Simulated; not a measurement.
# Hybrid functionals on random alloy of the tetragonal HfO2 with Si on Hf sites line, x = 0.1875 (96 atoms)

What does exact exchange change in random alloy of the tetragonal HfO2 with Si on Hf sites line, x = 0.1875 (96 atoms)?

Main program and level: unnamed code; Kohn-Sham DFT, PBE, PAW (set soft_2), plane waves.

Report form: the programs' logs are mostly left out.

### Step 1. Starting point

The cell holds 96 atoms: 26 Hf, 64 O and 6 Si. Cell: a = 10.020 Å, b = 10.020 Å, c = 10.322 Å, α = 90.0°, β = 90.0°, γ = 90.0°. It derives from HfO2 (tetragonal HfO2 with Si on Hf sites) and SiO2, repeated 2×2×2. Tetragonal HfO2 with Si on Hf sites: 96 atoms, 6 of 32 Hf sites given to Si at random, cell and internal coordinates interpolated linearly between the end members (Vegard's rule); not relaxed, displaced by a Gaussian of 0.02 Å. Lattice constants are starting values near those of PBE.

Before any run, some limits are plain. The host structure and its lattice constant were typed by rule, without a check against the phase diagram. The Brillouin zone is sampled at Γ only, in a cell whose shortest periodic width is 10 Å. No spin–orbit coupling is included, so levels derived from the heavy atoms are approximate.

### Step 2. Plane-wave single point

This run is the reference for what follows, at a cutoff of 420 eV.

Input file input.yaml:

```yaml
crystal:
  lattice:
    - [10.02043, 0.0, 0.0]
    - [0.0, 10.02043, 0.0]
    - [0.0, 0.0, 10.32235]
  atoms:
    - { symbol: Hf, position: [0.25324, 0.37378, 0.12398] }
    - { symbol: Hf, position: [0.24786, 0.12673, 0.37054] }
    - { symbol: O, position: [0.12848, 0.99848, 0.02562] }
    - { symbol: O, position: [0.1245, 0.00292, 0.27101] }
    - { symbol: O, position: [0.37436, 0.99923, 0.4772] }
    - { symbol: O, position: [0.3728, 0.99966, 0.2233] }
    - { symbol: Si, position: [8.0e-05, 0.12616, 0.12287] }
    - { symbol: Hf, position: [0.00228, 0.3768, 0.37597] }
    - { symbol: O, position: [0.3768, 0.24864, 0.02476] }
    - { symbol: O, position: [0.37313, 0.24947, 0.27603] }
    - { symbol: O, position: [0.12362, 0.24921, 0.47367] }
    - { symbol: O, position: [0.12331, 0.24866, 0.22498] }
    - { symbol: Hf, position: [0.24777, 0.37547, 0.62822] }
    - { symbol: Si, position: [0.25148, 0.12462, 0.87328] }
    - { symbol: O, position: [0.12351, 0.00338, 0.5251] }
    - { symbol: O, position: [0.12373, 0.00038, 0.77907] }
    - { symbol: O, position: [0.37524, 0.00123, 0.97558] }
    - { symbol: O, position: [0.3743, 0.99772, 0.72432] }
    - { symbol: Hf, position: [0.99958, 0.12617, 0.62663] }
    - { symbol: Hf, position: [0.00186, 0.37557, 0.87671] }
    - { symbol: O, position: [0.37349, 0.2525, 0.52599] }
    - { symbol: O, position: [0.37441, 0.25098, 0.77485] }
    - { symbol: O, position: [0.12726, 0.25303, 0.97923] }
    - { symbol: O, position: [0.12221, 0.24712, 0.72402] }
    - { symbol: Hf, position: [0.25032, 0.87675, 0.12561] }
    - { symbol: Hf, position: [0.24596, 0.62439, 0.3766] }
    - { symbol: O, position: [0.12546, 0.50152, 0.02457] }
    - { symbol: O, position: [0.1246, 0.50037, 0.27579] }
    - { symbol: O, position: [0.3754, 0.50024, 0.4737] }
    - { symbol: O, position: [0.37575, 0.50024, 0.22719] }
    - { symbol: Si, position: [0.00239, 0.62537, 0.12427] }
    - { symbol: Hf, position: [0.99873, 0.87585, 0.37515] }
    - { symbol: O, position: [0.37431, 0.75009, 0.0238] }
    - { symbol: O, position: [0.37639, 0.74911, 0.27737] }
    - { symbol: O, position: [0.12581, 0.75118, 0.47288] }
    - { symbol: O, position: [0.12534, 0.75148, 0.22315] }
    - { symbol: Hf, position: [0.24947, 0.87507, 0.62234] }
    - { symbol: Hf, position: [0.25063, 0.62669, 0.87333] }
    - { symbol: O, position: [0.1257, 0.49738, 0.52493] }
    - { symbol: O, position: [0.12178, 0.50224, 0.77579] }
    - { symbol: O, position: [0.37495, 0.49845, 0.97747] }
    - { symbol: O, position: [0.37893, 0.49629, 0.7274] }
    - { symbol: Hf, position: [0.00325, 0.62567, 0.62268] }
    - { symbol: Si, position: [0.00172, 0.87464, 0.87383] }
    - { symbol: O, position: [0.37254, 0.7511, 0.52654] }
    - { symbol: O, position: [0.37376, 0.75104, 0.77278] }
    - { symbol: O, position: [0.1266, 0.75009, 0.97464] }
    - { symbol: O, position: [0.1248, 0.75173, 0.72645] }
    - { symbol: Hf, position: [0.75106, 0.37527, 0.12515] }
    - { symbol: Hf, position: [0.75123, 0.12546, 0.37632] }
    - { symbol: O, position: [0.62438, 0.99514, 0.02701] }
    - { symbol: O, position: [0.62937, 0.00088, 0.27481] }
    - { symbol: O, position: [0.87473, 0.99976, 0.47503] }
    - { symbol: O, position: [0.87276, 0.99897, 0.22307] }
    - { symbol: Hf, position: [0.5005, 0.12441, 0.12596] }
    - { symbol: Si, position: [0.49965, 0.37697, 0.37541] }
    - { symbol: O, position: [0.87937, 0.24622, 0.02375] }
    - { symbol: O, position: [0.8768, 0.25505, 0.27452] }
    - { symbol: O, position: [0.62509, 0.24955, 0.47758] }
    - { symbol: O, position: [0.62443, 0.25136, 0.22438] }
    - { symbol: Si, position: [0.74746, 0.37563, 0.62597] }
    - { symbol: Hf, position: [0.75258, 0.12478, 0.8738] }
    - { symbol: O, position: [0.62612, 0.00048, 0.52554] }
    - { symbol: O, position: [0.62485, 0.00232, 0.77572] }
    - { symbol: O, position: [0.8788, 0.00222, 0.97628] }
    - { symbol: O, position: [0.87175, 0.0012, 0.72581] }
    - { symbol: Hf, position: [0.50162, 0.12708, 0.62422] }
    - { symbol: Hf, position: [0.50164, 0.37388, 0.87879] }
    - { symbol: O, position: [0.87234, 0.24649, 0.5218] }
    - { symbol: O, position: [0.87322, 0.24777, 0.77879] }
    - { symbol: O, position: [0.62435, 0.24732, 0.97716] }
    - { symbol: O, position: [0.62383, 0.24753, 0.7267] }
    - { symbol: Hf, position: [0.75124, 0.87413, 0.12773] }
    - { symbol: Hf, position: [0.75026, 0.62823, 0.37597] }
    - { symbol: O, position: [0.62811, 0.50022, 0.02264] }
    - { symbol: O, position: [0.62989, 0.49891, 0.27461] }
    - { symbol: O, position: [0.8736, 0.49959, 0.47547] }
    - { symbol: O, position: [0.8754, 0.50132, 0.22847] }
    [... 12 atom lines left out ...]
    - { symbol: Hf, position: [0.50167, 0.62808, 0.62647] }
    - { symbol: Hf, position: [0.50177, 0.87325, 0.87332] }
    - { symbol: O, position: [0.87212, 0.75246, 0.52451] }
    - { symbol: O, position: [0.87779, 0.74844, 0.77415] }
    - { symbol: O, position: [0.62519, 0.75184, 0.97512] }
    - { symbol: O, position: [0.62542, 0.75003, 0.72534] }
kpoints:
  mp_grid: { grid: [1, 1, 1] }
hamiltonian:
  xc: pbe
scf:
  occupations: { method: fixed }
output:
  forces: true
  stress: true
  populations: true
  dos:
    method: { smearing: { sigma: 0.08 } }
    de: 0.1
    projected: { site_lists: { Hf: [Hf], O: [O], Si: [Si] } }
  eigenvalues: true
  write_density: true
  write_potential: true
  volumetric_format: npy
```

Started as:

```bash
> dft run input.yaml --threads 4 --pin off --max-ram 8192MiB --backend cpu --events-out ev --progress --plain --runs-dir out
```

It took 52 s on 4 threads of Arm Neoverse V1, shared host; peak memory 1.9 GiB; 3.2 min of CPU time.

Numbers from this run:

| Property | Result |
| --- | --- |
| free energy | -449013.1059 eV |
| free energy per atom | -4677.2199 eV/atom |
| SCF cycles | 10 |
| pressure | 2.467 GPa |
| r.m.s. force component | 0.9733 eV/Å |
| longest force | 3.666 eV/Å |
| Fermi energy | 13.81 eV |
| gap (highest filled to lowest empty level) | 2.445 eV |
| spilling of the projection | 0.003029 |

The r.m.s. force component of 0.97 eV/Å and the pressure of 2.5 GPa set the scale for the differences below.

### Step 3. Functional HSE06

HSE06 mixes in a quarter of exact exchange at short range, which counters self-interaction, at a higher cost.

This step: Kohn-Sham DFT, HSE06, PAW (set soft_2), plane waves.

Changes to input.yaml since step 2:

```diff
@@ -10,3 +10,3 @@
 hamiltonian:
-  xc: pbe
+  xc: hse06
 scf:
@@ -22,4 +22 @@
   eigenvalues: true
-  write_density: true
-  write_potential: true
-  volumetric_format: npy
```

Run time: 13 min. Hardware: 4 threads; peak memory 5 GiB.

The program notes that the exchange threshold is loose for the stress and the SCF threshold is loose for the stress.

Forces differ from the reference by 117 meV/Å r.m.s., 12 % of their size; the pressure by -7.0 GPa and the gap by +1.5 eV. It took 13 min and 21 cycles; the reference's time can't be set against it, since the two runs asked for unlike analyses.

The run gave:

```
free energy                                      : -449015.8366 eV
free energy per atom                             : -4677.2483 eV/atom
SCF cycles                                       : 21
pressure                                         : -4.557 GPa
r.m.s. force component                           : 1.082 eV/Å
longest force                                    : 4.012 eV/Å
Fermi energy                                     : 12.72 eV
gap (highest filled to lowest empty level) : 3.901 eV
spilling of the projection                       : 0.003376
```

Length of the force by element:

| element | coordination | atoms | mean length of the force (eV/Å) | spread | least | most |
| --- | --- | --- | --- | --- | --- | --- |
| Hf | all | 26 | 0.906 | 0.386 | 0.176 | 1.54 |
| O | all | 64 | 1.65 | 1.46 | 0.140 | 4.01 |
| Si | all | 6 | 0.596 | 0.165 | 0.338 | 0.805 |

Löwdin charges by element (they lack the spilled electrons, 0.038 e an atom on average):

| element | coordination | atoms | mean charge (e) | spread | least | most |
| --- | --- | --- | --- | --- | --- | --- |
| Hf | all | 26 | 1.57 | 0.0086 | 1.55 | 1.59 |
| O | all | 64 | -0.720 | 0.0108 | -0.745 | -0.693 |
| Si | all | 6 | 1.49 | 0.0065 | 1.48 | 1.50 |

Density of states as counts of states in windows of 1 eV (from the Fermi level), total and the larger projections:

| from (eV) | to (eV) | total | O p | Hf d | O s | Hf f |
| --- | --- | --- | --- | --- | --- | --- |
| -18 | -17 | 61.1 | 0.2 | 5.8 | 51.3 | 0.7 |
| -17 | -14 | 0.0 | 0.0 | 0.0 | 0.0 | 0.0 |
| -14 | -13 | 2.0 | 0.0 | 0.0 | 0.0 | 2.0 |
| -13 | -12 | 362.0 | 0.9 | 0.2 | 0.7 | 360.0 |
| -12 | -8 | 0.0 | 0.0 | 0.0 | 0.0 | 0.0 |
| -8 | -7 | 8.0 | 4.3 | 0.6 | 0.3 | 0.0 |
| -7 | -6 | 4.0 | 2.2 | 0.2 | 0.2 | 0.0 |
| -6 | -5 | 36.1 | 25.3 | 6.5 | 0.3 | 0.1 |
| -5 | -4 | 61.2 | 45.5 | 11.6 | 0.5 | 0.1 |
| -4 | -3 | 63.2 | 50.1 | 7.5 | 1.1 | 0.2 |
| -3 | -2 | 73.1 | 62.1 | 6.6 | 1.0 | 0.2 |
| -2 | -1 | 55.5 | 49.5 | 3.3 | 0.7 | 0.2 |
| -1 | 0 | 79.4 | 73.1 | 4.0 | 0.3 | 0.2 |
| 0 | 1 | 3.5 | 3.3 | 0.1 | 0.0 | 0.0 |
| 1 | 3 | 0.0 | 0.0 | 0.0 | 0.0 | 0.0 |
| 3 | 4 | 2.9 | 0.9 | 0.4 | 0.2 | 0.0 |
| 4 | 5 | 9.0 | 3.2 | 1.3 | 0.4 | 0.0 |

The curve was stored every 0.10 eV, coarse against its broadening of 0.08 eV, so these counts are rough.

With fixed occupations the program's Fermi level is the highest filled level; weight inside the gap is the broadening of levels at its edges.

Between -26 and -18 eV lie 67 more states.

The stored curve holds about 876 of the 1084 electrons; the rest, give or take the few that broadening carries across the Fermi level, lie in deeper levels below its range.

The levels nearest the highest filled one (over half full), pooled over k-points and spins:

| level less the highest filled one (eV) | occupation |
| --- | --- |
| -0.152 | 2 |
| -0.118 | 2 |
| -0.0927 | 2 |
| -0.0551 | 2 |
| -0.0336 | 2 |
| 0 | 2 |
| 3.90 | 0 |
| 3.96 | 0 |
| 4.15 | 0 |
| 4.27 | 0 |
| 4.74 | 0 |
| 4.88 | 0 |

### Step 4. Functional r2SCAN (500 eV)

The meta-GGA r2SCAN uses the kinetic energy density as well as the density and its gradient. Besides, the cutoff goes from 420 to 500 eV.

This step: Kohn-Sham DFT, r2SCAN, PAW (set soft_2), plane waves.

Changes to input.yaml since step 3:

```diff
@@ -10,3 +10,3 @@
 hamiltonian:
-  xc: hse06
+  xc: r2scan
 scf:
```

The job ended after 84 s (4 threads; peak memory 3.6 GiB).

Forces differ from the reference by 77 meV/Å r.m.s., 8.0 % of their size; the pressure by -6.2 GPa and the gap by +0.54 eV. It took 84 s and 10 cycles; the reference's time can't be set against it, since the two runs asked for unlike analyses.

### Step 5. Functional LDA

LDA has no gradient correction and tends to overbind.

This step: Kohn-Sham DFT, LDA, PAW (set soft_2), plane waves.

Changes to input.yaml since step 4:

```diff
@@ -10,3 +10,3 @@
 hamiltonian:
-  xc: r2scan
+  xc: lda
 scf:
```

Elapsed: 45 s, on 4 threads; peak memory 1.9 GiB; 2.8 min of CPU time.

Forces differ from the reference by 97 meV/Å r.m.s., 9.9 % of their size; the pressure by -14 GPa and the gap by -0.085 eV.

### Step 6. Functional PBEsol

PBEsol restores the gradient expansion of exchange for slowly varying densities and usually gives shorter bonds in solids than PBE.

This step: Kohn-Sham DFT, PBEsol, PAW (set soft_2), plane waves.

Changes to input.yaml since step 5:

```diff
@@ -10,3 +10,3 @@
 hamiltonian:
-  xc: lda
+  xc: pbesol
 scf:
```

Wall time 47 s (4 threads); peak memory 2 GiB; 3 min of CPU time.

Forces differ from the reference by 49 meV/Å r.m.s., 5.0 % of their size; the pressure by -7.6 GPa and the gap by -0.027 eV.

### Step 7. Cost against change

Each row is set against the plane-wave reference (Kohn-Sham DFT, PBE, PAW (set soft_2), plane waves; r.m.s. force component 0.973 eV/Å). Times are for 4 threads of Arm Neoverse V1, shared host. The reference's time includes grids, which some other runs skip.

| run | Δ force, r.m.s. (meV/Å) | share of r.m.s. force (%) | Δ pressure (GPa) | Δ gap (eV) | cycles | time | host memory (GiB) |
| --- | --- | --- | --- | --- | --- | --- | --- |
| reference | - | - | - | - | 10 | 52 s | 1.9 |
| functional HSE06 | 117 | 12.0 | -7.02 | 1.46 | 21 | 13 min | 5.0 |
| functional r2SCAN (500 eV) | 77.4 | 7.95 | -6.23 | 0.537 | 10 | 84 s | 3.6 |
| functional LDA | 96.6 | 9.93 | -13.8 | -0.0849 | 10 | 45 s | 1.9 |
| functional PBEsol | 48.7 | 5.01 | -7.58 | -0.0274 | 12 | 47 s | 2.0 |

### Step 8. The reference in detail

With the settings judged, the reference run is read for its physics.

Length of the force by element:

| element | coordination | atoms | mean length of the force (eV/Å) | spread | least | most |
| --- | --- | --- | --- | --- | --- | --- |
| Hf | all | 26 | 0.869 | 0.368 | 0.173 | 1.48 |
| O | all | 64 | 1.49 | 1.28 | 0.0828 | 3.67 |
| Si | all | 6 | 0.568 | 0.146 | 0.345 | 0.731 |

Löwdin charges by element (they lack the spilled electrons, 0.034 e an atom on average):

| element | coordination | atoms | mean charge (e) | spread | least | most |
| --- | --- | --- | --- | --- | --- | --- |
| Hf | all | 26 | 1.43 | 0.0075 | 1.42 | 1.45 |
| O | all | 64 | -0.660 | 0.0081 | -0.682 | -0.635 |
| Si | all | 6 | 1.39 | 0.0073 | 1.38 | 1.40 |

States in the cell by windows of 1 eV, zero at the Fermi level; the larger projections on atomic orbitals stand beside the total:

| from (eV) | to (eV) | total | O p | Hf d | Hf f |
| --- | --- | --- | --- | --- | --- |
| -10 | -9 | 65.0 | 0.3 | 0.0 | 64.6 |
| -9 | -8 | 0.0 | 0.0 | 0.0 | 0.0 |
| -8 | -7 | 5.9 | 3.0 | 0.4 | 0.1 |
| -7 | -6 | 6.1 | 3.2 | 0.4 | 0.1 |
| -6 | -5 | 18.9 | 12.5 | 3.6 | 0.1 |
| -5 | -4 | 64.2 | 46.3 | 12.9 | 0.2 |
| -4 | -3 | 66.8 | 51.3 | 9.5 | 0.3 |
| -3 | -2 | 79.1 | 65.8 | 8.2 | 0.3 |
| -2 | -1 | 60.3 | 53.3 | 4.1 | 0.3 |
| -1 | 0 | 81.4 | 74.5 | 4.5 | 0.3 |
| 0 | 1 | 1.3 | 1.3 | 0.0 | 0.0 |
| 1 | 2 | 0.0 | 0.0 | 0.0 | 0.0 |
| 2 | 3 | 8.0 | 3.0 | 1.1 | 0.0 |
| 3 | 4 | 4.0 | 1.7 | 0.5 | 0.0 |
| 4 | 5 | 3.1 | 0.2 | 2.7 | 0.0 |

The curve was stored every 0.100 eV, coarse against its broadening of 0.08 eV, so these counts are rough.

With fixed occupations the program's Fermi level is the highest filled level; weight inside the gap is the broadening of levels at its edges.

Between -26 and -10 eV lie 427 more states.

The stored curve holds about 876 of the 1084 electrons; the rest, give or take the few that broadening carries across the Fermi level, lie in deeper levels below its range.

The levels nearest the highest filled one (over half full), pooled over k-points and spins:

| level less the highest filled one (eV) | occupation |
| --- | --- |
| -0.146 | 2 |
| -0.114 | 2 |
| -0.103 | 2 |
| -0.0645 | 2 |
| -0.0463 | 2 |
| 0 | 2 |
| 2.44 | 0 |
| 2.50 | 0 |
| 2.67 | 0 |
| 2.78 | 0 |
| 3.20 | 0 |
| 3.32 | 0 |

[end of part 1 of 2]

[Logs are printed without paths, hosts, clocks, repeated set-up lines and the standing remarks that a program may print on its own settings, such as how far it seeks lower states.]

[Hosts, paths, dates, database ids (printed as entryN), source tags and the programs' standing remarks are cut or masked in the printed files.]
